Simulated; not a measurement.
# Hf2CCl2 MXene bilayer (AA) in a perpendicular field, part 2 of 2

Wanted: the out-of-plane response of the Hf2CCl2 MXene bilayer (AA). A positive field points along +c.

Plane-wave DFT, r2SCAN-D4, built-in PAW.

So far. Step 11 (Field on, atoms free, field -0.1 V/Å): The dipole is -0.0890 e·Å.

**12. Response, atoms relaxed**

This step: plane-wave DFT, r2SCAN-D4, built-in PAW; response to a field along the normal, atoms relaxed.

The same analysis on the two relaxed runs holds the ionic part too; their mesh is coarser, so small differences from the held value can come from that.

This step gave:

```
equivalent conductor thickness p/(ε₀AE) : 16.19 Å
```

Dipole of the cell against applied field:

| applied field (V/Å) | dipole of the cell (e·Å) |
| --- | --- |
| -0.1000 | -0.0890 |
| 0.1000 | 0.0890 |

Local field over the applied field, running mean. From the potentials at -0.1 and 0.1 V/Å; running mean over 2.5 Å. Local field over applied field against z:

| z (Å) | local field over applied field |
| --- | --- |
| 4.5 | 1.000 |
| 5.0 | 0.999 |
| 5.5 | 0.996 |
| 6.0 | 0.984 |
| 6.5 | 0.944 |
| 7.0 | 0.813 |
| 7.5 | 0.695 |
| 8.0 | 0.623 |
| 8.5 | 0.486 |
| 9.0 | 0.317 |
| 9.5 | 0.216 |
| 10.0 | 0.0956 |
| 10.5 | -0.0173 |
| 11.0 | -0.0408 |
| 11.5 | -0.0208 |
| 12.0 | 0.00420 |
| 12.5 | 0.0360 |
| 13.0 | 0.0296 |
| 13.5 | 0.00566 |
| 14.0 | 8.0e-4 |
| 14.5 | 0.00868 |
| 15.0 | 0.0206 |
| 15.5 | 0.0212 |
| 16.0 | 0.0194 |
| 16.5 | 0.0174 |
| 17.0 | 0.0199 |
| 17.5 | 0.0213 |
| 18.0 | 0.0194 |
| 18.5 | 0.00783 |
| 19.0 | -1.2e-4 |
| 19.5 | 0.00791 |
| 20.0 | 0.0346 |
| 20.5 | 0.0312 |
| 21.0 | 0.00160 |
| 21.5 | -0.0230 |
| 22.0 | -0.0442 |
| 22.5 | -0.00935 |
| 23.0 | 0.117 |
| 23.5 | 0.222 |
| 24.0 | 0.337 |
| 24.5 | 0.511 |
| 25.0 | 0.633 |
| 25.5 | 0.705 |
| 26.0 | 0.837 |
| 26.5 | 0.952 |
| 27.0 | 0.986 |
| 27.5 | 0.996 |
| 28.0 | 0.999 |
| 28.5 | 1.000 |

Electrons, planar mean, per unit field. Induced electron density against z:

z (Å), induced electron density (e/Å³ per V/Å) and a bar from the least value:
```
      5.0     0.0000 ##############
      5.5     0.0000 ##############
      6.0     0.0001 ##############
      6.5     0.0002 ##############
      7.0     0.0008 ###############
      7.5     0.0025 ###############
      8.0     0.0074 #################
      8.5     0.0094 ##################
      9.0     0.0013 ###############
      9.5    -0.0089 ###########
     10.0    -0.0181 ########
     10.5    -0.0392 
     11.0     0.0365 ############################
     11.5     0.0158 ####################
     12.0     0.0014 ###############
     12.5    -0.0051 ############
     13.0    -0.0048 #############
     13.5     0.0101 ##################
     14.0     0.0021 ###############
     14.5     0.0003 ##############
     15.0     0.0000 ##############
     15.5    -0.0003 ##############
     16.0    -0.0002 ##############
     16.5     0.0000 ##############
     17.0     0.0002 ##############
     17.5     0.0003 ##############
     18.0     0.0000 ##############
     18.5    -0.0004 ##############
     19.0    -0.0027 #############
     19.5    -0.0104 ###########
     20.0     0.0069 #################
     20.5     0.0037 ################
     21.0    -0.0018 ##############
     21.5    -0.0210 #######
     22.0    -0.0286 ####
     22.5     0.0429 ##############################
     23.0     0.0157 ####################
     23.5     0.0071 #################
     24.0    -0.0015 ##############
     24.5    -0.0106 ##########
     25.0    -0.0066 ############
     25.5    -0.0022 ##############
     26.0    -0.0006 ##############
     26.5    -0.0002 ##############
     27.0     0.0000 ##############
     27.5     0.0000 ##############
     28.0     0.0000 ##############
```

The induced dipole is that of a conductor 16.19 Å thick.

**13. The same run with other settings: basis.xc_grid = 3**

This step: plane-wave DFT, r2SCAN-D4, built-in PAW.

A run with a changed input: it repeats the earlier run at 0.03 V/Å with basis.xc_grid to 3.

Input file input.yaml:

```yaml
crystal:
  lattice:
    - [3.3883349735, 0.0, 0.0]
    - [-1.6941674868, 2.9343841636, 0.0]
    - [0.0, 0.0, 32.9363254659]
  atoms:
    - { symbol: Cl, position: [0.3333333333, 0.6666666667, 0.2732545259] }
    - { symbol: Hf, position: [0.6666666667, 0.3333333333, 0.3273069058] }
    - { symbol: C, position: [0.0, 0.0, 0.3625828271] }
    - { symbol: Hf, position: [0.3333333333, 0.6666666667, 0.3978679614] }
    - { symbol: Cl, position: [0.6666666667, 0.3333333333, 0.4518669728] }
    - { symbol: Cl, position: [0.3333333333, 0.6666666667, 0.5481330272] }
    - { symbol: Hf, position: [0.6666666667, 0.3333333333, 0.6021320386] }
    - { symbol: C, position: [0.0, 0.0, 0.6374171729] }
    - { symbol: Hf, position: [0.3333333333, 0.6666666667, 0.6726930942] }
    - { symbol: Cl, position: [0.6666666667, 0.3333333333, 0.7267454741] }
kpoints:
  mp_grid: { grid: [18, 18, 1] }
  band_path:
    path: [[0, 0, 0], [0.5, 0, 0], [0.33333333, 0.33333333, 0], [0, 0, 0]]
    npoints: 16
hamiltonian:
  xc: r2scan
  dispersion: d4
scf:
  occupations: { method: fermi_dirac, width: 0.05 }
  convergence: { dr2_threshold: 1.0e-10 }
efield:
  axis: 3
  dipole_correction: true
  ramp_position: 0.97
  ramp_width: 0.06
  amplitude: 0.03
output:
  write_potential: true
  write_density: true
  volumetric_format: npy
basis:
  xc_grid: 3
```

Command:

```sh
$ dft run input.yaml --threads 4 --pin off --max-ram 12288MiB --backend cpu --events-out ev --progress --plain --runs-dir out
```

Run time: 2 min. Hardware: 4 threads of Arm Neoverse V1, shared host; peak memory 2.1 GiB.

Numbers from this step:

```
energy at zero smearing : -67787.0875 eV
dipole along the normal : 0.02654 e·Å
```

Electronic bands along the path, in eV, zero at the Fermi level:

| point | band 67 | band 68 | band 69 | band 70 | band 71 | band 72 | band 73 | band 74 |
| --- | --- | --- | --- | --- | --- | --- | --- | --- |
| Γ | -3.36 | -3.36 | -0.02 | -0.02 | -0.01 | -0.01 | 0.74 | 0.76 |
| halfway | -3.65 | -3.64 | -1.53 | -1.50 | 1.09 | 1.21 | 1.27 | 1.28 |
| M | -3.52 | -3.51 | -2.52 | -2.49 | 2.50 | 2.51 | 3.05 | 3.28 |
| halfway | -3.73 | -3.72 | -1.33 | -1.29 | 1.76 | 1.79 | 2.39 | 2.42 |
| K | -3.68 | -3.68 | 0.49 | 0.59 | 0.89 | 0.89 | 0.91 | 0.91 |
| halfway | -3.98 | -3.98 | -0.98 | -0.90 | 0.00 | 0.01 | 2.11 | 2.30 |
| Γ | -3.36 | -3.36 | -0.02 | -0.02 | -0.01 | -0.01 | 0.74 | 0.76 |

| quantity | this run | earlier run | difference |
| --- | --- | --- | --- |
| dipole along the normal (e·Å) | 0.02654 | 0.02654 | -2.6e-7 |

The dipole moves by under 0.5 % or 5e-5 e·Å.

Of the bands kept, 4 cross the Fermi level on this path.

**14. The same run with other settings**

Another changed input: it repeats the earlier run at 0.03 V/Å with scf.convergence.dr2_threshold from 1e-10 to 1e-08 and scf.mixing.preconditioner to resta.

Edit input.yaml of step 13 so:

```diff
@@ -26,3 +26,4 @@
   occupations: { method: fermi_dirac, width: 0.05 }
-  convergence: { dr2_threshold: 1.0e-10 }
+  convergence: { dr2_threshold: 1.0e-08 }
+  mixing: { preconditioner: resta }
 efield:
@@ -37,3 +38 @@
   volumetric_format: npy
-basis:
-  xc_grid: 3
```

The job ended after 2.4 min (4 threads; peak memory 2.3 GiB).

Numbers from this step:

| Item | Value |
| --- | --- |
| dipole along the normal | 0.02642 e·Å |

Electronic bands along the path, in eV, zero at the Fermi level:

(Unchanged from step 13.)

| quantity | this run | earlier run | difference |
| --- | --- | --- | --- |
| dipole along the normal (e·Å) | 0.02642 | 0.02654 | -1.2e-4 |

The dipole moves by under 0.5 % or 5e-5 e·Å. The run took 18 SCF cycles against 13.

Of the bands kept, 4 cross the Fermi level on this path.

**15. Outcome**

```json
{"gap without field": "none", "work function, upper face": "3.80 eV", "equivalent conductor thickness, atoms held": "16.1 Å", "equivalent conductor thickness, atoms relaxed": "16.2 Å"}
```

What this shows: The induced dipole equals that of a perfect conductor 16.10 Å thick, while the outer atoms lie 14.94 Å apart. Letting the atoms follow the field adds 0.09 Å to the equivalent conductor thickness: the ionic part of the response. There is no gap over 0.03 eV, with or without the field. The main runs have no spin polarisation; a magnetic state could lie lower and would change these results. Spin-orbit coupling is left out, which matters for the bands of elements this heavy. The MXene's terminations sit over the metal atoms of its far layer; the site over carbon or nitrogen, which some compounds prefer, was not run.

[Logs are printed without paths, hosts, clocks, repeated set-up lines and the standing remarks that a program may print on its own settings, such as how far it seeks lower states.]

[Hosts, paths, dates, database ids (printed as entryN), source tags and the programs' standing remarks are cut or masked in the printed files.]

[Maps of the electrostatic potential energy from the program leave out the sawtooth potential of an applied field or a dipole correction, so their vacuum need not be flat; planar profiles and work functions include it.]
